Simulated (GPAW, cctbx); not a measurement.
# Bonding in stishovite SiO2 as X-rays see it

Aim: compute the bonding part of the density of stishovite SiO2, find which reflections carry it, and see how it biases an ordinary refinement.

The start was typed in with rough parameters and relaxed. All numbers below are calculated.

**1. Find the equilibrium geometry**

The density hangs on the geometry, so cell and atoms are relaxed first, with the symmetry held. The cutoff is set higher than for the density because stress converges slowly with plane waves.

Settings: GPAW 26.7.0, PBE, 900 eV, 7×5×5 k-points (along the axes of the calculation cell), Fermi–Dirac width 0.05 eV, BFGS to 0.03 eV/Å.

```text
cell
1.0
     0.000000000    0.000000000    2.690000000
     4.220000000    0.000000000    0.000000000
     0.000000000    4.220000000    0.000000000
Si O
2 4
Direct
0.000000000 0.000000000 0.000000000
0.500000000 0.500000000 0.500000000
0.000000000 0.306000000 0.306000000
0.000000000 0.694000000 0.694000000
0.500000000 0.194000000 0.806000000
0.500000000 0.806000000 0.194000000
```

```console
$ OMP_NUM_THREADS=1 mpirun -n 8 gpaw python run.py > gpaw.log
```

```text
BFGS:    0      -46.842122        0.323898
BFGS:    1      -46.845384        0.284901
BFGS:    2      -46.858083        0.056431
BFGS:    3      -46.858273        0.034397
BFGS:    4      -46.858417        0.035894
BFGS:    5      -46.858453        0.032218
BFGS:    6      -46.858612        0.020802
cell  2.7066 4.2480 4.2480  90.00 90.00 90.00
volume 48.842 A^3, largest force 0.015 eV/A, largest stress 0.31 GPa
```

After 6 steps the volume has changed by +2.0 % and the energy by -0.016 eV; the largest stress left is 0.31 GPa. It took 97 s on 8 cores of Arm Neoverse N1 (shared host), peak memory 1.6 GiB.

Relaxed structure: P4_2/mnm (no. 136), a = 4.2480 Å, b = 4.2480 Å, c = 2.7066 Å, α = 90.00°, β = 90.00°, γ = 90.00°.

```csv
atom,mult.,x,y,z
Si1,2,0,0,0
O1,4,0.3069,0.3069,0
```

**2. Density and charge transfer**

X-rays see the whole electron density, so the PAW density is rebuilt with its core regions. Subtracting spherical free atoms from the same code cancels the cores and leaves the deformation density Δρ, the part due to bonding.

Settings: PBE, 550 eV, 7×5×5 k-points (along the axes of the calculation cell), Fermi–Dirac width 0.05 eV; primitive cell of 6 atoms.

```console
$ OMP_NUM_THREADS=1 mpirun -n 8 gpaw python run.py > gpaw.log
```

```text
|iter:   1|       0s |  -50.006610 | +0.06 |       |
|iter:   2|       0s |  -49.003291 | -1.92 | -0.75 |
|iter:   3|       1s |  -45.983538 | -0.97 | -0.80 |
...
|iter:   6|       3s |  -46.073724 | -5.42 | -2.99 |
|iter:   7|       4s |  -46.073739c| -6.65 | -3.45 |
|iter:   8|       5s |  -46.073739c| -8.03c| -4.23c|
```

```text
grid (30, 48, 48)  electrons 60.000  moved by bonding 1.690 e
deformation density beyond 0.5 A of the nuclei: max 0.328, min -0.160 e/A^3
atom        x       y       z   Voronoi charge  moment
Si1    0.0000  0.0000  0.0000      0.425       0.00
Si2    0.5000  0.5000  0.5000      0.425       0.00
O 3    0.0000  0.3069  0.3069     -0.212       0.00
O 4    0.0000  0.6931  0.6931     -0.212       0.00
O 5    0.5000  0.1931  0.8069     -0.212       0.00
O 6    0.5000  0.8069  0.1931     -0.212       0.00
mean inner potential of superposed free atoms 19.495 V
total magnetic moment 0.000 muB
```

Deformation density in a plane through the shortest contact of the Si atom at the origin, in 0.01 e/Å³ (clipped at ±99); x from -1.6 to 3.4 Å, y from 2.4 down to -2.4 Å:

```text
-12  -7   2   1   8  22  12  -8 -15 -11  -7  -7  -8 -11  -9   8
 -6   6  25   .   .   .  13  -2  -9  -9  -7  -8 -10 -14 -13  -2
 -4   6  24   .   .   .   2  -3  -7  -8  -9 -12 -13   .   .   .
 -9  -7   1   9  28  25   5  -5  -6  -6  -7 -10 -12   .   .   .
 12  -2  -7  -2  10   8  -7  -9  -4  -1   2  11   6  -8 -14 -13
  .   9   4 -10  -5   . -11  -4  13   9   .  24  20   0 -11 -10
  .  28  21   0   .   .   .   6  28   .   .   .   5  -1  -7  -8
  .  15   9  -9  -7   . -10  -6   7   7   .  19   7  -3  -6  -7
  0  -1  -6  -9  -2  11   6  -5  -6   2  18  21   3  -7  -6  -4
 -7  -6  -6  -3  12  32  20   5  -1 -10  -7  -2 -12 -10   3   5
 -8  -7  -6  -1   2   .   .  14  19  -2   .   .   .   0  23  22
 -8  -9  -9   3  18   .   .  19  20  -2   .   .   .  -4  15  12
 -8 -13 -14  -2  18  19   4   2   0 -10 -11   0  -3  -9  -4   3
```

Atoms in or within 0.15 Å of the plane: Si (2.0, -1.8), Si (0.0, 0.0), Si (3.0, 1.4), O (1.8, 0.0), O (-0.3, 1.8), O (0.3, -1.8) Å. Dots mark points within about 0.45 Å of a nucleus; large values next to them are atomic features.

O gains most (-0.21 e) and Si loses most (+0.42 e), as electronegativity suggests. Such charges fall far short of formal ones, since overlapping free atoms already put density on their neighbours. Along the shortest contact from the Si atom at the map's origin, Si–O at 1.78 Å, Δρ is +0.18 e/Å³ at the midpoint and highest, +0.33, 1.18 Å from Si (points within 0.5 Å of a nucleus left out): the build-up leans to one atom, as in a polar bond or on the flank of an anion. At the midpoints of other shortest contacts it is -0.07 (O–O, 2.32 Å) and -0.07 (Si–Si, 2.71 Å) e/Å³. Point values carry grid noise of about 0.01 e/Å³. The run needed 8 iterations, 13 s.

**3. Structure factors**

The Fourier components of Δρ, added to those of the free atoms, give the static X-ray structure factors; the Mott–Bethe relation turns them into the Fourier components V of the potential that fast electrons feel.

```text
static structure factors of the conventional cell: F in electrons, V (Mott-Bethe) in volts
   h  k  l      d  |F| table  |F| free   |F| DFT   change   |V| free  |V| DFT  change %
   1  1  0  3.0038    23.778    23.813    23.765   -0.048     6.859    6.900      0.6
   1  0  1  2.2826    11.252    11.324    10.809   -0.515     2.682    2.934      9.4
   2  0  0  2.1240     2.925     3.029     2.286   -0.743     0.338    0.652     93.1
   1  1  1  2.0107    16.953    16.861    17.816    0.954     4.259    3.897     -8.5
   2  1  0  1.8998    11.314    11.260    11.895    0.635     2.840    2.625     -7.6
   2  1  1  1.5550    20.017    19.986    20.126    0.139     3.736    3.705     -0.8
   2  2  0  1.5019    24.146    24.110    24.196    0.086     4.689    4.671     -0.4
   0  0  2  1.3533    28.155    28.133    28.205    0.072     5.477    5.465     -0.2
   3  1  0  1.3433    10.946    10.905    10.766   -0.139     1.231    1.255      1.9
   2  2  1  1.3133     5.460     5.469     5.568    0.099     1.339    1.323     -1.2
   3  0  1  1.2547    25.039    25.027    25.000   -0.026     4.590    4.594      0.1
   1  1  2  1.2339    15.754    15.718    15.610   -0.107     2.314    2.329      0.7
   3  1  1  1.2033     5.162     5.179     5.156   -0.024     1.246    1.249      0.3
   3  2  0  1.1782     3.525     3.538     3.355   -0.183     0.846    0.870      2.8
```

The largest X-ray change is +0.95 e on 111, 5.7 % of |F|. For electrons V goes as (Z − F)/g², so a change of F counts against Z − F, which is small at low angle and wherever the atoms' terms cancel: |V| of 200 moves by +93.1 % (0.34 to 0.65 V) against -24.5 % in |F|. The tabulated Hartree–Fock atoms differ from the free DFT atoms by up to 0.10 e, so the choice of reference atom matters too.

**4. Which functional?**

The same geometry is run with other functionals, to see whether the bonding signal is larger than the spread between approximations. Free atoms are LDA for LDA and PBE otherwise; meta-GGAs and hybrids keep PBE cores. Any other changed setting is in the row's label.

```csv
run,ΔF 111 (e),ΔF 200 (e),ΔF 210 (e),q(O) (e),moved (e),time
PBE,+0.954,-0.743,+0.635,-0.212,1.690,13 s
LDA,+0.913,-0.714,+0.608,-0.208,1.623,16 s
RPBE,+0.974,-0.767,+0.646,-0.218,1.730,55 s
r2SCAN,+1.014,-0.825,+0.678,-0.243,1.842,2.7 min
PBE 300 eV,+0.661,-0.488,+0.423,-0.187,2.043,12 s
PBE 750 eV,+0.959,-0.747,+0.639,-0.212,1.691,27 s
PBE 3×2×2,+0.965,-0.745,+0.635,-0.214,1.701,9.7 s
PBE 150 eV (unsound),-1.080,+1.030,-0.797,-0.132,4.388,8 s
```

At the base's settings ΔF(111) spans +0.913 to +1.014 e, a spread of 11 % of the PBE value; over the three listed reflections the spread is at most 15 %, so sign and size hold across the functionals. The run marked unsound (cutoff far too low) misses ΔF(111) by 2.034 e. Times are from shared hosts.

**5. What a spherical-atom refinement makes of it**

Routine crystallography fits spherical atoms. To see the bias, intensities are simulated from tabulated atoms plus the DFT change ΔF, so that bonding alone can misfit (2054 reflections of the full sphere, merged to the counts below, to 0.45 Å, 1.5 % proportional noise plus counting noise, assumed isotropic U as listed, Δρ smeared by the mean U) and refined with cctbx over different ranges.

```csv
range,data,R1,GooF,U Si1 (true 0.0085),U O1 (true 0.0098),largest shift (Å),"Δρ max, min (e/Å³)"
all data,174,0.0120,3.83,0.0085,0.0097,0.0004,"0.49, -0.15"
"low resolution, d > 0.84",30,0.0188,8.83,0.0082,0.0094,0.0016,"0.28, -0.14"
"high order, d < 0.75",130,0.0082,1.58,0.0084,0.0097,0.0001,"0.22, -0.15"
"occupancies free, d > 0.7",52,0.0112,5.07,0.0082,0.0112,0.0000,"0.17, -0.13"
```

With all data GooF is 3.83, so the misfit of spherical atoms stands above the noise; the top residual peak lies 0.31 Å from O and 1.80 Å from Si. No U is off by more than 3 s.u. at low resolution. With Si1 held at 1 and the scale free, the other occupancies refine to O1 1.043(0.007), on sites that are all full: they absorb part of the misfit, and only ratios to the fixed site mean anything.

**6. Answer**

Bonding moves 1.69 e in the primitive cell of stishovite SiO2 and changes the structure factors of the conventional cell in the table above by at most 0.95 e (111, 5.7 %), and among reflections above 2 % of the strongest by up to 24.5 % (200). The shortest bond, Si–O, has Δρ = +0.18 e/Å³ at its midpoint, on a slope that rises towards one atom. At the base's settings ΔF(111) spans +0.913 to +1.014 e, a spread of 11 % of the PBE value; over the three listed reflections the spread is at most 15 %, so sign and size hold across the functionals. With all data GooF is 3.83, so the misfit of spherical atoms stands above the noise. Limits: static density, frozen cores, no spin–orbit coupling.

[Outputs are excerpts: Python notices, other lines and further rows are left out; steps that failed or that the build refused (PBEsol, TPSS) are not shown.]

[Logs are printed without paths, hosts, clocks, repeated set-up lines and the standing remarks that a program may print on its own settings, such as how far it seeks lower states.]
